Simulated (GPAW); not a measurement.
# Cu K-edge XANES of CuSe2 (Pnnm)

What does one-electron theory with a core hole give for the Cu K edge of CuSe2 (Pnnm)?

Main program and level: GPAW 26.7.0; X-ray absorption from dipole matrix elements to empty bands, plane-wave PAW LDA.

### Step 1. Starting point

The structure is orthorhombic, space group Pnnm (No. 58). The conventional cell has a = 5.025 Å, b = 6.194 Å, c = 3.745 Å, α = 90.00°, β = 90.00°, γ = 90.00°. Nearest to Se lie 1 Se at 2.33 Å and 3 Cu at 2.56 Å. Nearest to Cu lie 6 Se at 2.56 Å. Farther neighbours and most contacts between anions are not listed.

Structure file:

```xyz
6
Lattice="5.0252 0.0000 0.0000 0.0000 6.1941 0.0000 0.0000 0.0000 3.7447" Properties=species:S:1:pos:R:3 pbc="T T T"
Se    3.4347    0.7129    1.8723
Se    1.5905    5.4812    1.8723
Se    0.9221    2.3841    0.0000
Se    4.1031    3.8100    0.0000
Cu    2.5126    3.0970    1.8723
Cu    0.0000    0.0000    0.0000
```

### Step 2. The field without a hole

The ground state comes first: it tells whether the system has a gap, which decides how the excited electron is treated.

File scf.py:

```python
import numpy as np
from ase import Atoms
from ase.parallel import parprint, paropen
from gpaw import GPAW, PW, FermiDirac, Mixer, MixerDif, setup_paths
from gpaw.test import gen
setup_paths.insert(0, '.')
gen('Cu', name='nch1s', xcname='LDA', corehole=(1, 0, 0), write_xml=True)
from gpaw.mpi import world
world.barrier()

atoms = Atoms('Se4Cu2',
    cell=[[5.0252, 0, 0],
     [0, 6.1941, 0],
     [0, 0, 3.7447]],
    scaled_positions=[[0.6835, 0.1151, 0.5],
     [0.3165, 0.8849, 0.5],
     [0.1835, 0.3849, 0],
     [0.8165, 0.6151, 0],
     [0.5, 0.5, 0.5],
     [0, 0, 0]],
    pbc=True)
atoms.calc = calc = GPAW(legacy_gpaw=True, mode=PW(430, force_complex_dtype=True), xc='LDA', setups={4: 'nch1s'},
    kpts={'size': (5, 4, 7), 'gamma': True}, occupations=FermiDirac(0.05),
    charge=0, mixer=Mixer(0.1, 5, 50), maxiter=150,
    convergence={'density': 0.0001, 'eigenstates': 1e-6}, txt='scf.txt')
energy = atoms.get_potential_energy() + calc.get_reference_energy()
ef = calc.get_fermi_level()
out = dict(energy=energy, fermi=ef, forces=atoms.get_forces().tolist())
parprint(f'all-electron energy {energy:.4f} eV, Fermi level {ef:.4f} eV')
ev = np.array([[calc.get_eigenvalues(k, s) for k in range(len(calc.get_ibz_k_points()))] for s in range(calc.get_number_of_spins())])
out['homo'], out['lumo'], out['counts'] = ev[ev < ef].max(), ev[ev > ef].min(), sorted(set((ev < ef).sum((0, 2)).tolist()))
out['filled'] = (ev[:, 0] < ef).sum(1).tolist()
import json
with paropen('out.json', 'w') as f:
    json.dump(out, f)
```

Command:

```
$ OMP_NUM_THREADS=1 mpirun -n 4 gpaw python scf.py
```

Numbers of over 12 decimals in the logs are rounded to 6 here.

Output:

```text
Input parameters:
  convergence: {density: 0.0001,
                eigenstates: 1e-06}
  kpts: {gamma: True,
         size: (5, 4, 7)}
  maxiter: 150
  mixer: {backend: pulay,
          beta: 0.1,
          method: separate,
          nmaxold: 5,
          weight: 50}
  mode: {ecut: 430.0,
         force_complex_dtype: True,
         name: pw}
  occupations: {fixmagmom: False,
                name: fermi-dirac,
                width: 0.05}
  setups: {4: nch1s}

Initialize ...

[... PAW data sets ...]

Reference energy: -353970.888662  # eV

Spin-paired calculation

[... convergence settings ...]
Symmetries present (total): 4
  [... symmetry matrices ...]

140 k-points: 5 x 4 x 7 Monkhorst-Pack grid + [0.000000,1/8,0.000000]
44 k-points in the irreducible part of the Brillouin zone
       k-points in crystal coordinates                weights
   0:     0.00000000    0.00000000    0.00000000          1/140
   1:     0.00000000    0.00000000    0.14285714          2/140
   2:     0.00000000    0.00000000    0.28571429          2/140
   3:     0.00000000    0.00000000    0.42857143          2/140
   4:     0.00000000    0.25000000    0.00000000          2/140
   5:     0.00000000    0.25000000    0.14285714          4/140
   6:     0.00000000    0.25000000    0.28571429          4/140
   7:     0.00000000    0.25000000    0.42857143          4/140
   8:     0.00000000    0.50000000    0.00000000          1/140
   9:     0.00000000    0.50000000    0.14285714          2/140
          ...
  43:     0.40000000    0.50000000    0.42857143          4/140

Wave functions: Plane wave expansion
  Cutoff energy: 430.000 eV
  Number of coefficients (min, max): 2328, 2393
  Pulay-stress correction: 0.000000 eV/Ang^3 (de/decut=0.000000)
  Using FFTW library
  Wavefunction extrapolation:
    Improved wavefunction reuse through dual PAW basis

Occupation numbers: Fermi-Dirac:
  width: 0.0500  # eV

Eigensolver
   Davidson(niter=2)

Densities:
  Coarse grid: 25*30*18 grid
  Fine grid: 50*60*36 grid
  Total Charge: 0.000000

Density mixing:
  Method: separate
  Backend: pulay
  Linear mixing parameter: 0.1
  old densities: 5
  Width of damping distribution: 1.1
  Damping of long wavelength oscillations: 50

[... Hamiltonian set-up ...]
Number of atoms: 6
Number of atomic orbitals: 34
Number of bands in calculation: 32
Number of valence electrons: 46
Bands to converge: occupied

... initialized

Initializing position-dependent things.

Density initialized from atomic densities
Creating initial wave functions:
  32 bands from LCAO basis set

Positions:
   0 Se     3.434724    0.712941    1.872350    ( 0.0000,  0.0000,  0.0000)
   1 Se     1.590476    5.481159    1.872350    ( 0.0000,  0.0000,  0.0000)
   2 Se     0.922124    2.384109    0.000000    ( 0.0000,  0.0000,  0.0000)
   3 Se     4.103076    3.809991    0.000000    ( 0.0000,  0.0000,  0.0000)
   4 Cu     2.512600    3.097050    1.872350    ( 0.0000,  0.0000,  0.0000)
   5 Cu     0.000000    0.000000    0.000000    ( 0.0000,  0.0000,  0.0000)

Unit cell:
           periodic     x           y           z      points  spacing
  1. axis:    yes    5.025200    0.000000    0.000000    25     0.2010
  2. axis:    yes    0.000000    6.194100    0.000000    30     0.2065
  3. axis:    yes    0.000000    0.000000    3.744700    18     0.2080

  Lengths:   5.025200   6.194100   3.744700
  Angles:   90.000000  90.000000  90.000000

Effective grid spacing dv^(1/3) = 0.2052

iter:   1   -28.502586
iter:   2   -26.733095   -1.31  -1.24
iter:   3   -26.477721   -1.43  -1.35
iter:   4   -26.383576   -2.65  -1.46
iter:   5   -26.357715   -2.65  -1.73
iter:   6   -26.353084   -2.98  -2.35
iter:   7   -26.349608c  -3.82  -2.76
iter:   8   -26.349502c  -4.50  -3.00
iter:   9   -26.349649c  -4.49  -3.08
iter:  10   -26.349437c  -5.07  -3.48
iter:  11   -26.349426c  -5.56  -3.98
iter:  12   -26.349426c  -6.99c -4.01c

Converged after 12 iterations.

Dipole moment: (0.000000, 0.000000, 0.000000) |e|*Ang

Energy contributions relative to reference atoms: (reference = -353970.888662)

Kinetic:         +2.889560
Potential:       -6.643126
External:        +0.000000
XC:             -22.615199
Entropy (-ST):   -0.022834
Local:           +0.030756
SIC:             +0.000000
--------------------------
Free energy:    -26.360843
Extrapolated:   -26.349426

Showing only first 2 kpts
 Kpt  Band  Eigenvalues  Occupancy
  0    21      7.33271    0.00000
  0    22      7.35193    0.00000
  0    23      7.65727    0.00000
  0    24      8.31477    0.00000

  1    21      6.78000    0.00655
  1    22      6.84071    0.00195
  1    23      7.16161    0.00000
  1    24      8.32288    0.00000

Fermi level: 6.49410

No gap
No difference between direct/indirect transitions

Forces in eV/Ang:
  0 Se    0.31725    0.11797    0.00000
  1 Se   -0.31725   -0.11797    0.00000
  2 Se    0.31728   -0.11797    0.00000
  3 Se   -0.31728    0.11797    0.00000
  4 Cu    0.00000    0.00000    0.00000
  5 Cu    0.00000    0.00000    0.00000
Scalar-relativistic atomic LDA calculation for Cu (Copper, Z=29)
Core hole in 1s state (1s occupation: 2.0)
600 radial gridpoints.
|------------------------------------------------|
|------------------------------------------------|
[... the atom generator's iteration count ...]

Energy contributions:
-------------------------
Kinetic:    +1675.285700
XC:           -64.895881
Potential:  -3262.312180
-------------------------
Total:      -1651.922361

state      eigenvalue         ekin         rmax
-----------------------------------------------
1s^2.0 :  -324.467727   418.664247        0.034
2s^2.0 :   -38.956231    78.634526        0.197
2p^6.0 :   -33.679353    76.825479        0.158
3s^2.0 :    -4.193271    17.288793        0.614
3p^6.0 :    -2.647366    15.189343        0.619
3d^10.0:    -0.195673     9.285239        0.600
4s^1.0 :    -0.178486     1.169252        2.257
4p^0.0 :    -0.028757     0.396770        3.504
-----------------------------------------------
(units: Bohr and Hartree)

Generating PAW setup
Kinetic energy of the core from tauc = 1596.294566
Cutoffs:
rc(s)=2.200
rc(p)=2.200
rc(d)=2.000
rc(vbar)=1.800
rc(comp)=2.000
rc(nct)=2.200

Kinetic energy of the core states: 1581.264061
Charge: 0.0
Core electrons: 18.0
Valence electrons: 11.0
Pseudo-core charge: 0.387458
Shape function alpha=2.500
Pseudo-electron charge 4.216968
state    eigenvalue         norm
--------------------------------
4s(1) :    -0.178486     1.057125
*s    :     0.821514
4p(0) :    -0.028757     1.001617
*p    :     0.971243
3d(10):    -0.195673     0.277238
*d    :     0.804327
--------------------------------

Diagonalizing with gridspacing h=0.050

state   all-electron     PAW
-------------------------------
4s:      -0.178486    -0.178572
4p:      -0.028757    -0.028678
3d:      -0.195673    -0.196155
*f:                    0.071609
-------------------------------
all-electron energy -353997.2381 eV, Fermi level 6.4941 eV
```

Elapsed: 15 s, on 4 MPI ranks of Intel Xeon Platinum 8488C (Sapphire Rapids), shared host; peak memory 0.22 GiB.

The mesh shows no gap, so the system is treated as a metal and the core electron is put at the Fermi level (neutral cell).

### Step 3. Spectrum without a core hole, Cu atom 5

Without a hole the spectrum is the empty density of states of the right symmetry on the absorber, weighted by matrix elements. It needs only the small cell and serves as the baseline. The data set with a hole of occupation 0 only carries the core orbital.

The absorber has 6 Se at 2.56 Å (octahedral, site symmetry 2/m).

File xas.py:

```python
import numpy as np
from ase import Atoms
from ase.parallel import parprint, paropen
from gpaw import GPAW, PW, FermiDirac, Mixer, MixerDif, setup_paths
from gpaw.test import gen
setup_paths.insert(0, '.')
gen('Cu', name='nch1s', xcname='LDA', corehole=(1, 0, 0), write_xml=True)
from gpaw.mpi import world
world.barrier()

atoms = Atoms('Se4Cu2',
    cell=[[5.0252, 0, 0],
     [0, 6.1941, 0],
     [0, 0, 3.7447]],
    scaled_positions=[[0.6835, 0.1151, 0.5],
     [0.3165, 0.8849, 0.5],
     [0.1835, 0.3849, 0],
     [0.8165, 0.6151, 0],
     [0.5, 0.5, 0.5],
     [0, 0, 0]],
    pbc=True)
atoms.calc = calc = GPAW(legacy_gpaw=True, mode=PW(430, force_complex_dtype=True), xc='LDA', setups={4: 'nch1s'},
    kpts={'size': (7, 6, 9), 'gamma': True}, occupations=FermiDirac(0.1),
    charge=0, mixer=Mixer(0.1, 5, 50), maxiter=150,
    convergence={'density': 0.0001, 'eigenstates': 1e-6}, txt='scf.txt')
energy = atoms.get_potential_energy() + calc.get_reference_energy()
ef = calc.get_fermi_level()
out = dict(energy=energy, fermi=ef, forces=atoms.get_forces().tolist())
parprint(f'all-electron energy {energy:.4f} eV, Fermi level {ef:.4f} eV')
ev = np.array([[calc.get_eigenvalues(k, s) for k in range(len(calc.get_ibz_k_points()))] for s in range(calc.get_number_of_spins())])
out['homo'], out['lumo'], out['counts'] = ev[ev < ef].max(), ev[ev > ef].min(), sorted(set((ev < ef).sum((0, 2)).tolist()))
out['filled'] = (ev[:, 0] < ef).sum(1).tolist()

from ase.units import Ha
from gpaw.xas import dipole_matrix_elements
nb = int(calc.get_number_of_electrons() / 2) + 72
top, nb = nb, nb + 8 + nb // 12
nscf = calc.fixed_density(kpts={'size': (4, 3, 5), 'gamma': True}, nbands=nb,
    convergence={'bands': top, 'eigenstates': 5e-3}, maxiter=60, txt='nscf.txt')
cell = atoms.cell.array
ops = [cell.T @ U.T @ np.linalg.inv(cell.T) for U in nscf.wfs.kd.symmetry.op_scc]
E = np.arange(-25, 34, 0.1)
fwhm = np.interp(E, [4, 25], [1.55, 3.5])
Y, X, zero, highest = 0, 0, 1e9, 1e9
for spin in range(nscf.get_number_of_spins()):
    wfs = nscf.wfs
    mine = wfs.bd.get_slice()  # this rank's bands
    A = dipole_matrix_elements(wfs.setups[4])
    eps = np.zeros((wfs.kd.nibzkpts, nb))
    d = np.zeros((3, A.shape[1], wfs.kd.nibzkpts, nb), complex)
    for kpt in wfs.kpt_u:
        if kpt.s == spin and 4 in kpt.P_ani:
            eps[kpt.k, mine] = kpt.eps_n * Ha
            d[:, :, kpt.k, mine] = (kpt.weight * wfs.nspins / 2) ** 0.5 * np.inner(A, kpt.P_ani[4])
    world.sum(eps)
    world.sum(d)
    T = np.einsum('amkn,bmkn->abkn', d, d.conj()).real
    T = sum(np.einsum('ai,ijkn,bj->abkn', R, T, R) for R in ops) / len(ops)
    empty = eps > ef
    zero, highest = min(zero, eps[empty].min()), min(highest, eps[:, top - 1].min())
    lines = [(eps, T, empty)] if spin == 0 else lines + [(eps, T, empty)]
for eps, T, empty in lines:
    f = np.einsum('aakn->akn', T).reshape(3, -1)
    x = eps.ravel() - zero
    w = np.interp(x, E, fwhm) / 2.35482
    g = np.exp(-0.5 * ((E[:, None] - x) / w) ** 2) / (w * (2 * np.pi) ** 0.5)
    Y = Y + (f * empty.ravel()) @ g.T
    X = X + (f * ~empty.ravel()) @ g.T
out.update(E=E.round(2).tolist(), xas=Y.tolist(), xes=X.tolist(), zero=zero, valid=highest - zero, nk=len(eps), nb=nb)
for i in range(0, len(E), 10):
    parprint(f'{E[i]:7.2f}', *(f'{v:10.3e}' for v in Y[:, i]))
import json
with paropen('out.json', 'w') as f:
    json.dump(out, f)
```

Command:

```
$ OMP_NUM_THREADS=1 mpirun -n 4 gpaw python xas.py
```

Output:

```text
Input parameters:
  convergence: {density: 0.0001,
                eigenstates: 1e-06}
  kpts: {gamma: True,
         size: (7, 6, 9)}
  maxiter: 150
  mixer: {backend: pulay,
          beta: 0.1,
          method: separate,
          nmaxold: 5,
          weight: 50}
  mode: {ecut: 430.0,
         force_complex_dtype: True,
         name: pw}
  occupations: {fixmagmom: False,
                name: fermi-dirac,
[...]
*d    :     0.804327
--------------------------------

Diagonalizing with gridspacing h=0.050

state   all-electron     PAW
-------------------------------
4s:      -0.178486    -0.178572
4p:      -0.028757    -0.028678
3d:      -0.195673    -0.196155
*f:                    0.071609
-------------------------------
all-electron energy -353997.2481 eV, Fermi level 6.5201 eV
[...]
32.00  1.644e-07  1.564e-07  1.753e-07
  33.00  1.616e-07  1.575e-07  1.752e-07
[key lines of the parts left out:]
Converged after 11 iterations.
Dipole moment: (0.000000, 0.000000, 0.000000) |e|*Ang
Free energy:    -26.405333
Fermi level: 6.52007
```

Run time: 36 s. Hardware: 4 MPI ranks; peak memory 0.31 GiB; 2.4 min of CPU time.

The Cu K spectrum, Cu atom 5, no core hole (energy from the lowest empty level; intensity scaled to a mean of 1 over the first 20 eV; polarised curves are means over the symmetry-equivalent atoms):

```csv
E (eV),isotropic,ε ∥ x,ε ∥ y,ε ∥ z
-2.00,0.00,0.00,0.00,0.00
-1.25,0.00,0.00,0.01,0.01
-0.50,0.03,0.02,0.04,0.04
0.25,0.08,0.05,0.08,0.09
1.00,0.10,0.10,0.10,0.11
1.75,0.12,0.14,0.10,0.13
2.50,0.08,0.09,0.07,0.09
3.25,0.08,0.08,0.07,0.10
4.00,0.20,0.22,0.22,0.17
4.75,0.46,0.50,0.56,0.31
5.50,0.92,0.95,1.00,0.80
6.25,1.54,1.52,1.42,1.68
7.00,1.92,1.85,1.65,2.28
7.75,1.84,1.81,1.67,2.04
8.50,1.54,1.61,1.59,1.42
9.25,1.31,1.42,1.49,1.03
10.00,1.24,1.33,1.45,0.93
10.75,1.27,1.28,1.48,1.04
11.50,1.34,1.28,1.45,1.29
12.25,1.38,1.32,1.31,1.51
13.00,1.36,1.32,1.19,1.57
13.75,1.32,1.29,1.18,1.49
14.50,1.26,1.22,1.23,1.33
15.25,1.16,1.12,1.23,1.14
16.00,1.05,1.04,1.13,0.99
16.75,0.99,1.00,1.02,0.94
17.50,0.99,1.01,0.97,0.99
18.25,1.04,1.03,0.99,1.10
19.00,1.08,1.02,1.03,1.18
19.75,1.08,1.00,1.05,1.18
20.50,1.05,0.99,1.06,1.11
21.25,1.04,1.03,1.06,1.02
22.00,1.04,1.09,1.04,0.98
22.75,1.05,1.14,1.01,0.99
23.50,1.07,1.15,1.00,1.04
24.25,1.08,1.12,1.01,1.10
25.00,1.09,1.07,1.06,1.15
25.75,1.11,1.03,1.13,1.16
26.50,1.12,1.04,1.20,1.13
27.25,1.13,1.08,1.23,1.07
28.00,1.12,1.13,1.22,1.02
28.75,1.10,1.16,1.16,0.98
29.50,1.06,1.14,1.08,0.97
30.25,1.03,1.09,1.01,0.98
31.00,1.00,1.03,0.96,1.01
31.75,0.98,0.98,0.93,1.03
```

Main maxima below 30 eV (height): 1.6 eV (0.12), 7.2 eV (1.94), 12.2 eV (1.38), 19.4 eV (1.08) and 27.4 eV (1.13). A K edge sees empty p states on the absorber.

The same matrix elements for filled bands give the Cu K emission of Cu atom 5 (ground-state approximation; energy from the lowest empty level, largest value 1):

```csv
E (eV),emission
-24.00,0.00
-23.25,0.00
-22.50,0.00
-21.75,0.00
-21.00,0.00
-20.25,0.00
-19.50,0.00
-18.75,0.00
-18.00,0.00
-17.25,0.00
-16.50,0.01
-15.75,0.03
-15.00,0.07
-14.25,0.05
-13.50,0.03
-12.75,0.10
-12.00,0.14
-11.25,0.06
-10.50,0.01
-9.75,0.00
-9.00,0.00
-8.25,0.00
-7.50,0.03
-6.75,0.15
-6.00,0.31
-5.25,0.42
-4.50,0.58
-3.75,0.83
-3.00,1.00
-2.25,0.89
-1.50,0.68
-0.75,0.52
0.00,0.27
0.75,0.06
1.50,0.01
2.25,0.00
3.00,0.00
```

Emission maxima: -12.2 eV (0.15) and -3.0 eV (1.00).

### Step 4. Supercell without a hole, the energy reference

The photon energy needs a difference of total energies, so the cell and mesh of the coming hole run are first run without a hole.

Edit scf.py of step 2 so:

```diff
@@ -10,15 +10,21 @@
 
-atoms = Atoms('Se4Cu2',
-    cell=[[5.0252, 0, 0],
-     [0, 6.1941, 0],
-     [0, 0, 3.7447]],
-    scaled_positions=[[0.6835, 0.1151, 0.5],
-     [0.3165, 0.8849, 0.5],
-     [0.1835, 0.3849, 0],
-     [0.8165, 0.6151, 0],
-     [0.5, 0.5, 0.5],
-     [0, 0, 0]],
+atoms = Atoms('Se8Cu4',
+    cell=[[-5.0252, 0, -3.7447],
+     [5.0252, 0, -3.7447],
+     [0, -6.1941, -3.7447]],
+    scaled_positions=[[0.4658, 0.1493, 0.8849],
+     [0.9658, 0.6493, 0.8849],
+     [0.0342, 0.3507, 0.1151],
+     [0.5342, 0.8507, 0.1151],
+     [0.1007, 0.2842, 0.6151],
+     [0.6007, 0.7842, 0.6151],
+     [0.8993, 0.7158, 0.3849],
+     [0.3993, 0.2158, 0.3849],
+     [0.75, 0.25, 0.5],
+     [0.25, 0.75, 0.5],
+     [0, 0, 0],
+     [0.5, 0.5, 0]],
     pbc=True)
-atoms.calc = calc = GPAW(legacy_gpaw=True, mode=PW(430, force_complex_dtype=True), xc='LDA', setups={4: 'nch1s'},
-    kpts={'size': (5, 4, 7), 'gamma': True}, occupations=FermiDirac(0.05),
+atoms.calc = calc = GPAW(legacy_gpaw=True, mode=PW(430, force_complex_dtype=True), xc='LDA', setups={8: 'nch1s'},
+    kpts={'size': (3, 3, 3), 'gamma': True}, occupations=FermiDirac(0.1),
     charge=0, mixer=Mixer(0.1, 5, 50), maxiter=150,
```

Command:

```
$ OMP_NUM_THREADS=1 mpirun -n 4 gpaw python scf.py
```

Output:

```text
Input parameters:
  convergence: {density: 0.0001,
                eigenstates: 1e-06}
  kpts: {gamma: True,
         size: (3, 3, 3)}
  maxiter: 150
  mixer: {backend: pulay,
          beta: 0.1,
          method: separate,
          nmaxold: 5,
          weight: 50}
  mode: {ecut: 430.0,
         force_complex_dtype: True,
         name: pw}
  occupations: {fixmagmom: False,
                name: fermi-dirac,
[...]
<dir> UserWarning: Initial realspace grid (30,30,35) inconsistent with symmetries.
  warnings.warn(
<dir> UserWarning: Using symmetrized grid: (35,35,35).

  warnings.warn('Using symmetrized grid: ({},{},{}).\n'.format(*N_c))
<dir> UserWarning: Initial realspace grid (30,30,35) inconsistent with symmetries.
  warnings.warn(
<dir> UserWarning: Using symmetrized grid: (35,35,35).

  warnings.warn('Using symmetrized grid: ({},{},{}).\n'.format(*N_c))
all-electron energy -707994.4610 eV, Fermi level 6.4658 eV
[key lines of the parts left out:]
Converged after 12 iterations.
Dipole moment: (-0.000000, -0.000000, 0.000000) |e|*Ang
Free energy:    -52.775761
Fermi level: 6.46583
```

The job ended after 19 s (4 MPI ranks; peak memory 0.24 GiB).

Reference energy: -707994.461 eV with the cores included.

(Part 1 of 3 ends here.)

[Banner, clock and machine lines of the logs are left out without a mark of their own.]

[Logs are printed without paths, hosts, clocks, repeated set-up lines and the standing remarks that a program may print on its own settings, such as how far it seeks lower states.]

[Hosts, paths, dates, database ids (printed as entryN), source tags and the programs' standing remarks are cut or masked in the printed files.]

[Lists of maxima count a maximum above −3 eV only where it reaches 4 % of the highest in the window and stands out from its surroundings by 2 % of it (1.5 % where it reaches 55 %); shoulders and weaker maxima are passed over, and of the rest the first, up to two pre-edge ones and the few strongest are named.]
